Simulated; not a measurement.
# Ionisation potential and electron affinity of Te2Pt (1T monolayer), part 2 of 2

Aim: where the band edges of Te2Pt (1T monolayer) lie below the vacuum, level by level.

Density functionals and G0W0, plane waves, PAW, Coulomb interaction cut off across the vacuum. Known limits of the many-body steps: not at the basis limit; coarse mesh for a sheet; no spin polarisation; d states lean on the start; no spin-orbit coupling.

So far. Step 3 (HSE06, 3×3×1 mesh): The gap stands +0.40 eV against PBE. Step 4 (PBE0, 3×3×1 mesh): The gap stands +0.91 eV against PBE.

### Step 5. G0W0@PBE, 153 bands, 6×6×1 mesh

Now the one-shot GW correction: screening in the RPA, then the self-energy of the levels asked for. This step takes PAW set soft_1 files.

This step: G0W0 on PBE, plane waves, PAW; PAW set soft_1.

Input file input.yaml:

```yaml
crystal:
  lattice:
    - [4.0267128038, 0.0, 0.0]
    - [-2.0133564019, 3.4872355818, 0.0]
    - [0.0, 0.0, 28.7]
  atoms:
    - { symbol: Pt, position: [0.0, 0.0, 0.5] }
    - { symbol: Te, position: [0.3333333333, 0.6666666667, 0.5483232634] }
    - { symbol: Te, position: [0.6666666667, 0.3333333333, 0.4516767366] }
  periodic: [true, true, false]
kpoints:
  mp_grid: { grid: [6, 6, 1] }
hamiltonian:
  xc: pbe
  pseudopotentials: { kind: paw, paw: { folder: soft_1 } }
scf:
  occupations: { method: fixed }
gw:
  n_empty_bands: 128
  ecut_chi: 27.0
  qp_bands: [v2, c2]
  qp_kpoints: band_edges
  screening: { model: contour_deformation }
```

Started as:

```bash
dft run input.yaml --threads 4 --pin off --max-ram 17510MiB --backend cpu --events-out ev --progress --plain --runs-dir out
```

Numbers of over 12 decimals in the logs are rounded to 6 here.

The program printed:

```text
[...]
Crystal: 3 atoms, lattice volume = 403.008 Å³
Basis set: ecut = 420 eV, 7907 PW (Γ)
Bands: 30, of which v1, the nominal top of the filled ones, is band 25 counted from 1 (24 counted from 0)
Symmetry: 12 space group operations
[...]
k-points: 7 of 36
[...]
1    27     -2.7470   -14.9335    -2.6118   -18.3098  0.6807    -1.9232    -1.9824  root
[...]
6    24     -6.4300   -23.4845     3.4841   -20.0871  0.6587    -6.3437    -6.3433  root
     6    25     -6.4300   -23.4845     3.4841   -20.0871  0.6587    -6.3437    -6.3433  root
     6    26     -3.6984   -14.0302    -2.4327   -17.1345  0.6948    -2.9874    -3.0267  root
     6    27     -3.6984   -14.0302    -2.4327   -17.1345  0.6948    -2.9874    -3.0267  root
[key lines of the parts left out:]
SCF converged after 8 iterations
Free energy (F): -26485.894635 eV
Fermi energy:    -4.795348 eV
```

Elapsed: 37 s, on 4 threads of Arm Neoverse V1, shared host; peak memory 1 GiB.

This step gave:

```yaml
bands_summed: 153
plane_waves_in_the_screening_matrix: 127
g0w0_gap_on_the_mesh: 1.420 eV
k_of_the_valence_top: 0, 0, 0
k_of_the_conduction_bottom: 0, 0.1667, 0
starting_gap_on_the_mesh: 0.9965 eV
least_direct_g0w0_gap_on_the_computed_points: 1.760 eV
```

The gap on the mesh goes from 1.00 eV to 1.42 eV, a correction of +0.42 eV. Between the two edge states, bare exchange in place of the xc potential would open the gap by 3.71 eV, and correlation takes back 3.29 eV. The start differs from the 0.80 eV found before because this mesh misses an edge.

### Step 6. G0W0@PBE, 388 bands, 6×6×1 mesh

Another rung: the empty bands reach about as high as the screening cutoff, so the two stay in balance.

Edit input.yaml of step 5 so:

```diff
@@ -18,4 +18,4 @@
 gw:
-  n_empty_bands: 128
-  ecut_chi: 27.0
+  n_empty_bands: 363
+  ecut_chi: 54.0
   qp_bands: [v2, c2]
```

The program printed:

```text
[...]
Crystal: 3 atoms, lattice volume = 403.008 Å³
Basis set: ecut = 420 eV, 7907 PW (Γ)
Bands: 30, of which v1, the nominal top of the filled ones, is band 25 counted from 1 (24 counted from 0)
Symmetry: 12 space group operations
[...]
k-points: 7 of 36
[...]
1    27     -2.7470   -14.9335    -2.8806   -18.3098  0.6724    -2.2256    -2.2512  root
[...]
6    24     -6.4300   -23.4845     3.2751   -20.0871  0.6523    -6.5532    -6.5523  root
     6    25     -6.4300   -23.4845     3.2751   -20.0871  0.6523    -6.5532    -6.5523  root
     6    26     -3.6984   -14.0302    -2.6657   -17.1345  0.6890    -3.2461    -3.2598  root
     6    27     -3.6984   -14.0302    -2.6657   -17.1345  0.6890    -3.2461    -3.2598  root
[key lines of the parts left out:]
SCF converged after 8 iterations
Free energy (F): -26485.894635 eV
Fermi energy:    -4.795348 eV
```

It took 2.5 min on 4 threads; peak memory 2.4 GiB; 9.5 min of CPU time.

This step gave:

* bands summed: 388
* plane waves in the screening matrix: 389
* G0W0 gap on the mesh: 1.549 eV
* k of the valence top: 0, 0, 0
* k of the conduction bottom: 0, 0.1667, 0
* starting gap on the mesh: 0.9965 eV
* least direct G0W0 gap on the computed points: 1.859 eV

Against the run with 6×6×1 mesh, 128 empty bands, screening to 27 eV, PAW set soft_1 files, the gap moves by +0.13 eV.

### Step 7. G0W0@PBE, 806 bands, 6×6×1 mesh

Edit input.yaml of step 6 so:

```diff
@@ -17,5 +17,6 @@
   occupations: { method: fixed }
+  convergence: { dr2_threshold: 1.0e-10 }
 gw:
-  n_empty_bands: 363
-  ecut_chi: 54.0
+  n_empty_bands: 781
+  ecut_chi: 90.0
   qp_bands: [v2, c2]
```

The program printed:

```text
[...]
Crystal: 3 atoms, lattice volume = 403.008 Å³
Basis set: ecut = 420 eV, 7907 PW (Γ)
Bands: 30, of which v1, the nominal top of the filled ones, is band 25 counted from 1 (24 counted from 0)
Symmetry: 12 space group operations
[...]
k-points: 7 of 36
[...]
1    27     -2.7471   -14.9334    -3.0997   -18.3097  0.6692    -2.4630    -2.4705  root
[...]
6    24     -6.4302   -23.4842     3.0789   -20.0868  0.6494    -6.7546    -6.7486  root
     6    25     -6.4302   -23.4842     3.0789   -20.0868  0.6494    -6.7546    -6.7486  root
     6    26     -3.6985   -14.0301    -2.8563   -17.1344  0.6864    -3.4466    -3.4505  root
     6    27     -3.6985   -14.0301    -2.8563   -17.1344  0.6864    -3.4466    -3.4505  root
[key lines of the parts left out:]
SCF converged after 10 iterations
Free energy (F): -26485.894635 eV
Fermi energy:    -4.795420 eV
```

Wall time 11 min (4 threads); peak memory 5.9 GiB; 42 min of CPU time.

Numbers from this step:

```
bands summed                                 : 806
plane waves in the screening matrix          : 783
G0W0 gap on the mesh                         : 1.617 eV
k of the valence top                         : 0, 0, 0
k of the conduction bottom                   : 0, 0.1667, 0
starting gap on the mesh                     : 0.9965 eV
least direct G0W0 gap on the computed points : 1.911 eV
```

Against the run with 6×6×1 mesh, 363 empty bands, screening to 54 eV, PAW set soft_1 files, the gap moves by +0.07 eV.

### Step 8. Edges on one scale

Energies in eV below the vacuum level of the top face. Times are wall times on 4 threads of Arm Neoverse V1, shared host, good to a factor of about two.

```csv
level,mesh,ionisation potential,electron affinity,difference,time
PBE,6×6×1,4.80,4.00,0.80,4.2 s
HSE06,3×3×1,4.99,3.79,1.20,56 s
PBE0,3×3×1,5.33,3.62,1.71,62 s
"G0W0@PBE, 153 bands",6×6×1,4.53,3.11,1.42,37 s
"G0W0@PBE, 388 bands",6×6×1,4.89,3.34,1.55,2.5 min
"G0W0@PBE, 806 bands",6×6×1,5.16,3.54,1.62,11 min
```

### Step 9. Summary of results

| Item | Value |
| --- | --- |
| PBE | IP 4.80 eV, EA 4.00 eV |
| HSE06 | IP 4.99 eV, EA 3.79 eV |
| PBE0 | IP 5.33 eV, EA 3.62 eV |
| G0W0@PBE, 806 bands (short of the band limit) | IP 5.16 eV, EA 3.54 eV |
| estimated G0W0 limit | IP 5.41 eV, EA 3.73 eV |
| known limits | not at the basis limit; coarse mesh for a sheet; no spin polarisation; d states lean on the start; no spin-orbit coupling |

In words: From 153 to 806 bands the ionisation potential grows by +0.63 eV while the gap changes by +0.20 eV. A line in one over the bands estimates limits of 5.41 eV and 3.73 eV; the pair below gives 5.13 eV for the first, so the estimate is still climbing and is likely low. The 6×6×1 mesh misses a band edge: over a band path and the mesh of a run apart the PBE gap is 0.80 eV, so the G0W0 gap over the zone may lie about 0.20 eV below its value on the mesh. Absolute G0W0 levels, the valence edge above all, usually converge more slowly with bands than the gap, and all values hold for this one mesh. The mesh in the plane is coarse for a sheet; gap and any exciton binding can still move on denser ones. The runs have no spin polarisation. For a closed low-spin shell that is the natural state; where a d or f shell is open it is a constraint, and the gap is then not the crystal's own. With d states at the gap, one-shot GW leans hard on its start. The many-body steps are scalar-relativistic: spin-orbit coupling is not in them.

[Paths, hosts, dates, memory and timing lines, banners, echoed tables and standing remarks are left out of the program output.]

[Logs are printed without paths, hosts, clocks, repeated set-up lines and the standing remarks that a program may print on its own settings, such as how far it seeks lower states.]

[Runs of the session that timed out or met a known fault of the program may be left out.]

[Cells called generated may have been cut or substituted from an entry of the Crystallography Open Database or the Materials Project.]

[Hosts, paths, dates, database ids (printed as entryN), source tags and the programs' standing remarks are cut or masked in the printed files.]
